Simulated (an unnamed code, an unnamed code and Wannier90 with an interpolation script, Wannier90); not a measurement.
**PbS (Galena): quasiparticle bands by Wannier interpolation**

Wanted: quasiparticle gap and band widths of PbS (Galena) over the whole zone.

Program: the unnamed code. Level of theory: r2SCAN, Wannier functions and G0W0, plane waves, PAW. Results are calculated unless marked as measured.

The database entry behind the starting cell differs from later determinations by our own check (about 0.1 % short), so it need not match the best structure at ambient conditions.

### 1. The starting structure

It takes space group Fm-3m (No. 225, cubic). Conventional cell: a = 5.931 Å, b = 5.931 Å, c = 5.931 Å, α = 90.00°, β = 90.00°, γ = 90.00°. Pb has 6 S at 2.97 Å nearest. S has 6 Pb at 2.97 Å nearest. Farther neighbours and most contacts between anions are not listed.

The cell and positions come from the Crystallography Open Database and are kept as given unless a step says otherwise. Spin-orbit coupling is left out unless a step names it. The default PAW set here is soft_2. Its files were made with PBE.

### 2. r2SCAN bands

Levels along a band path, at the cheap level, show where the edges lie and whether the meshes to come will hold them.

This step: DFT, r2SCAN, plane waves, PAW.

input.yaml

```yaml
crystal:
  lattice:
    - [0.0, 2.96575, 2.96575]
    - [2.96575, 0.0, 2.96575]
    - [2.96575, 2.96575, 0.0]
  atoms:
    - { symbol: Pb, position: [0.0, 0.0, 0.0] }
    - { symbol: S, position: [0.5, 0.5, 0.5] }
kpoints:
  mp_grid: { grid: [6, 6, 6] }
  band_path:
    path:
      - [[0.0, 0.0, 0.0], [0.5, 0.0, 0.5], [0.625, 0.25, 0.625]]
      - [[0.375, 0.375, 0.75], [0.0, 0.0, 0.0], [0.5, 0.5, 0.5], [0.5, 0.25, 0.75], [0.5, 0.0, 0.5]]
    npoints: 10
hamiltonian:
  xc: r2scan
scf:
  occupations: { method: fermi_dirac, width: 0.02 }
  n_extra_bands: 30
output:
  eigenvalues: true
  fatbands: true
  write_density: true
  write_potential: true
  elf: true
  volumetric_format: npy
```

Run with:

```
$ dft run input.yaml --threads 12 --pin off --max-ram 22118MiB --backend cpu --events-out ev --progress --plain --runs-dir out
```

Numbers of over 12 decimals in the logs are rounded to 6 here.

What it wrote:

```text
scf.n_extra_bands = 30 over 10 filled bands (N_el = 20.0): the run solves 40 bands
Engine: dft, aarch64-unknown-linux-gnu
Pseudopotentials: kind: paw
Pseudopotential: Pb, paw, valence charge 14, recommended cutoff 500 eV (meta_gga), Pb.paw
Pseudopotential: S, paw, valence charge 6, recommended cutoff 500 eV (meta_gga), S.paw
Functional definition: r2SCAN
  parameter k0 = 0.174
  parameter k1 = 0.065
  parameter a1 = 4.9479
  exchange = r2scan_x(k0 = k0, k1 = k1, a1 = a1)
  correlation = r2scan_c
Crystal: 2 atoms, lattice volume = 52.172 Å³
Basis set: ecut = 500 eV, 1363 PW (Γ), exchange–correlation on 128×128×128 points (64 copies of the dense FFT grid, shifted against one another)
Bands: 40, of which v1, the nominal top of the filled ones, is band 10 counted from 1 (9 counted from 0)
Symmetry: 48 space group operations
Space group: Fm-3m (ITA 225), of the structure as read, at distance tolerance 3.7e-5 Å
k-points: 16 of 216
Non-local potential: Pb, projectors of the file, l = 0: 2, l = 1: 2, l = 2: 2, l = 3: 2
Non-local potential: S, projectors of the file, l = 0: 2, l = 1: 2, l = 2: 2
PAW form: soft (Blöchl's): semilocal exchange-correlation on the pseudo side does not see the compensation charge
PAW frozen core: Pb, regenerated for the run's functional (the file was generated under x = pbe(κ = 0.804, μ = 0.219515), c = pbe(β = 0.066725))
PAW frozen core: S, regenerated for the run's functional (the file was generated under x = pbe(κ = 0.804, μ = 0.219515), c = pbe(β = 0.066725))
PAW one-centre angular grid: Pb, 590 points (default); XC on 160 Gauss nodes
PAW one-centre angular grid: S, 302 points (default); XC on 160 Gauss nodes
Initial density: superposition of atomic densities (neutral atoms: chi_scale 0, normalization atom), corrected by the library's trained network
Initial wavefunctions: pseudopotential atomic-orbital guess
Functional: x = r2scan, c = r2scan; τ floored in thin density (d = 2e-4 eV/Å³)
SCF iter   1: F=—  HF=-12827.991943 eV  |F-HF|=—  |Δ(HF+E_count)|=         —  Δρ=6.17e-3  dr2=1.37e-2  dr2_τ=2.97e-3  ethr=1.77e-3  ⟨swp⟩=6.4  Hψ=3481  notcnv=0  defer=221
preconditioner: auto → none  [insulator: Δε(μ)=0.596 eV  Ē_g=31.826 eV  σ=0.020 eV  W_gap=1.00  n_scr=14 (ndim 8)  ℏωp=23.0 eV  f_vac=0.000  D(μ)=0.00/eV (n_scr^D=0)  ε∞_Penn≈1.5]
SCF iter   2: F=—  HF=-12827.998954 eV  |F-HF|=—  |Δ(HF+E_count)|=   7.01e-3  Δρ=2.08e-3  dr2=1.96e-3  dr2_τ=9.84e-5  ethr=6.87e-5  ⟨swp⟩=2.1  Hψ=1011  notcnv=0  defer=397
SCF iter   3: F=—  HF=-12827.999020 eV  |F-HF|=—  |Δ(HF+E_count)|=   6.54e-5  Δρ=8.45e-4  dr2=3.06e-4  dr2_τ=2.02e-5  ethr=9.80e-6  ⟨swp⟩=2.1  Hψ=381  notcnv=0  defer=397
SCF iter   4: F=—  HF=-12827.998978 eV  |F-HF|=—  |Δ(HF+E_count)|=   4.19e-5  Δρ=2.66e-4  dr2=4.47e-5  dr2_τ=4.62e-6  ethr=1.53e-6  ⟨swp⟩=2.3  Hψ=342  notcnv=0  defer=397
SCF iter   5: F=—  HF=-12827.998979 eV  |F-HF|=—  |Δ(HF+E_count)|=   1.00e-6  Δρ=6.02e-5  dr2=7.15e-7  dr2_τ=3.27e-8  ethr=2.24e-7  ⟨swp⟩=2.2  Hψ=301  notcnv=0  defer=397
SCF iter   6: F=—  HF=-12827.998979 eV  |F-HF|=—  |Δ(HF+E_count)|=   5.44e-7  Δρ=9.92e-6  dr2=1.04e-7  dr2_τ=3.58e-9  ethr=5.00e-10  ⟨swp⟩=12.2  Hψ=4817  notcnv=0
SCF iter   7: F=-12827.998979 eV  HF=-12827.998979 eV  |F-HF|=1.62e-10  |Δ(HF+E_count)|=   1.89e-8  Δρ=7.29e-7  dr2=1.24e-10  dr2_τ=9.35e-12  ethr=5.00e-10  ⟨swp⟩=2.1  Hψ=894  notcnv=0
SCF 1 converged in 7 iterations: F = -12827.998979 eV  dr2 = 1.24e-10
[...]
NSCF: frozen V_eff on 62 k-points
SCF converged after 7 iterations
Free energy (F): -12827.998979 eV
Harris-Foulkes:  -12827.998979 eV  (|F-HF|=1.62e-10)
Internal energy: -12827.998979 eV  (E = F + TS)
E sigma→0 (E₀):  -12827.998979 eV
Fermi energy:    8.650718 eV
--- Per-component energies (eV) ---
  E_band       = -66.684395
  E_kinetic    = 393.053675
  E_local      = -1223.046915  (includes V_loc(G=0)·N_el)
  E_nonlocal   = 379.129357
  E_hartree    = 476.519629
  E_xc         = -300.892299
  E_vxc        = -240.363807  (∫ρ·V_xc dr)
  E_paw        = -11040.261778  (= ΣΔE_a)
  E_vpaw       = -343.390564  (= ΣTr[D̂ρ^β])
  E_aug_tail   = 0.000020  (compensation charges beyond the density's cutoff)
  E_vtau       = 14.894736  (kinetic-family band-sum trace: ∫τ·v_τ [+ j·A + Jᵃ·Aᵃ] dr)
  E_ewald      = -1513.356403
  E_core_change = 0.855736  (= ΣΔE_core)
  E_smearing   = -0.000000  (= −TS)
  E_closure    = 0.000000  (closes the sum)
  Σ components = -12827.998979   (vs F -12827.998979, Δ=0.00e0)
--- Band table (eV; the first three rows and the last of 16) ---
  k-point 0: bands = [... 6 lower, 2.2424, 5.9916, 5.9916, 5.9916, 13.8902, 13.8902, 13.8902, 15.4298, ... 26 higher]
  k-point 1: bands = [... 6 lower, 1.4083, 6.0696, 6.0696, 6.6295, 12.0424, 12.6380, 12.6380, 15.3762, ... 26 higher]
  k-point 2: bands = [... 6 lower, -0.0263, 6.2671, 6.2671, 7.6221, 10.0410, 11.1225, 11.1225, 16.1079, ... 26 higher]
  k-point 15: bands = [... 6 lower, 0.3507, 3.3126, 4.1809, 6.4277, 11.7875, 12.8895, 13.8111, 15.6303, ... 26 higher]
```

It took 1.7 s on 12 threads of Arm Neoverse V2, shared host; peak memory 0.53 GiB; 14 s of CPU time.

In the SCF lines HF is the Harris–Foulkes energy and dr2 the Hartree energy of the density residual, in eV; the loop may stop once dr2 is under the threshold and the program's other checks hold. Hψ counts applications of the Hamiltonian.

Numbers from this step:

- filled bands: 10
- gap: 0.6114 eV
- valence top at: L
- conduction bottom at: L
- least direct gap: 0.6114 eV

The gap is direct, at (0.500, 0.500, 0.500).

Valence density in the ac plane of the conventional cell at fractional y = 0.000, with atoms of Pb and S within 0.2 Å of it. It is the smooth field of the valence electrons, not physical close to the nuclei.

Ten steps, logarithmic in the rise over the least value, from '_' (0.05 × 1e0 e/Å³) to '@' (8.74 × 1e0 e/Å³), each cell a mean:
```
@@%%++::::--++++==++==::::==##@@
##**==::..::==++++==--::..--++##
==--::____..::--==--::..__..--==
::....______..::::::..______..::
--::..______::::--::..____..::::
====::....::==++**==--....::--==
++++==::..--**%%%%##==::::--==++
--++==--::==##@@@@%%**--::==++==
==++==::::==##@@@@%%++::::--++++
++==--::..--++####**==::..::==++
==--::..__..--====--::____..::--
::::..______..::::....______..::
--::..____..::::--::..______::::
**==--....::--======::....::==++
%%##==::::--==++++++==::..--**%%
@@%%**--::==++==--++==--::==##@@
```
Columns run along a (5.9 Å), rows up along c (5.9 Å), edges of the conventional cell, whose origin can differ from the input's. Atoms in or near the plane, at fractional coordinates: Pb at (0.00, 0.00), Pb at (0.50, 0.50), S at (0.50, 0.00), S at (0.00, 0.50).

ELF in the ac plane of the conventional cell at fractional y = 0.000, with atoms of Pb and S within 0.2 Å of it. It is the smooth field of the valence electrons, not physical close to the nuclei.

Ten even steps from '0' (0.02) to '9' (0.83), each cell a mean:
```
0243499538962430
3442389999952343
4321158998631234
2210013443210122
7641012332101356
9984124444312699
7996234213423898
1797243001434993
3896243002434995
9995234334423899
9863123443211589
4321012222100134
3210135676410123
4431269999841244
1342389879962342
0143499317972430
```
Columns run along a (5.9 Å), rows up along c (5.9 Å), edges of the conventional cell, whose origin can differ from the input's. Atoms in or near the plane, at fractional coordinates: Pb at (0.00, 0.00), Pb at (0.50, 0.50), S at (0.50, 0.00), S at (0.00, 0.50).

### 3. Overlaps and projections on 12×12×12

This step: overlaps and projections of r2SCAN states for Wannier90, plane waves, PAW.

input.yaml, the sections that differ from step 2:

```yaml
kpoints:
  mp_grid: { grid: [6, 6, 6] }
scf:
  occupations: { method: fixed }
  n_extra_bands: 30
output:
  wannier:
    kmesh: [12, 12, 12]
    projections: [{ species: Pb, l: p, shell: 6 }, { species: S, l: p, shell: 3 }]
    minimise: false
    seedname: w
    disentanglement: { window: [2.79, 15.42], frozen_window: [2.79, 10.46] }
# crystal, hamiltonian: as in step 2
```

What it wrote:

```text
[...]
Crystal: 2 atoms, lattice volume = 52.172 Å³
Basis set: ecut = 500 eV, 1363 PW (Γ), exchange–correlation on 128×128×128 points (64 copies of the dense FFT grid, shifted against one another)
Bands: 40, of which v1, the nominal top of the filled ones, is band 10 counted from 1 (9 counted from 0)
Symmetry: 48 space group operations
[...]
k-points: 16 of 216
[...]
--- Band table (eV; the first three rows and the last of 16) ---
  k-point 0: bands = [... 6 lower, 2.2424, 5.9914, 5.9914, 5.9914, 13.8901, 13.8901, 13.8901, 15.4298, ... 26 higher]
  k-point 1: bands = [... 6 lower, 1.4082, 6.0694, 6.0694, 6.6294, 12.0423, 12.6380, 12.6380, 15.3762, ... 26 higher]
  k-point 2: bands = [... 6 lower, -0.0264, 6.2669, 6.2669, 7.6219, 10.0409, 11.1224, 11.1224, 16.1078, ... 26 higher]
  k-point 15: bands = [... 6 lower, 0.3506, 3.3125, 4.1808, 6.4276, 11.7874, 12.8895, 13.8110, 15.6302, ... 26 higher]
[key lines of the parts left out:]
SCF converged after 6 iterations
Free energy (F): -12827.998979 eV
Fermi energy:    8.344878 eV
```

It took 5 s on 12 threads; peak memory 2 GiB.

(Continued in part 2 of 3.)

[Paths, hosts, dates, memory and timing lines, banners, echoed tables and standing remarks are left out of the program output.]

[Logs are printed without paths, hosts, clocks, repeated set-up lines and the standing remarks that a program may print on its own settings, such as how far it seeks lower states.]

[Runs of the session that timed out or met a known fault of the program may be left out.]

[Hosts, paths, dates, database ids (printed as entryN), source tags and the programs' standing remarks are cut or masked in the printed files.]
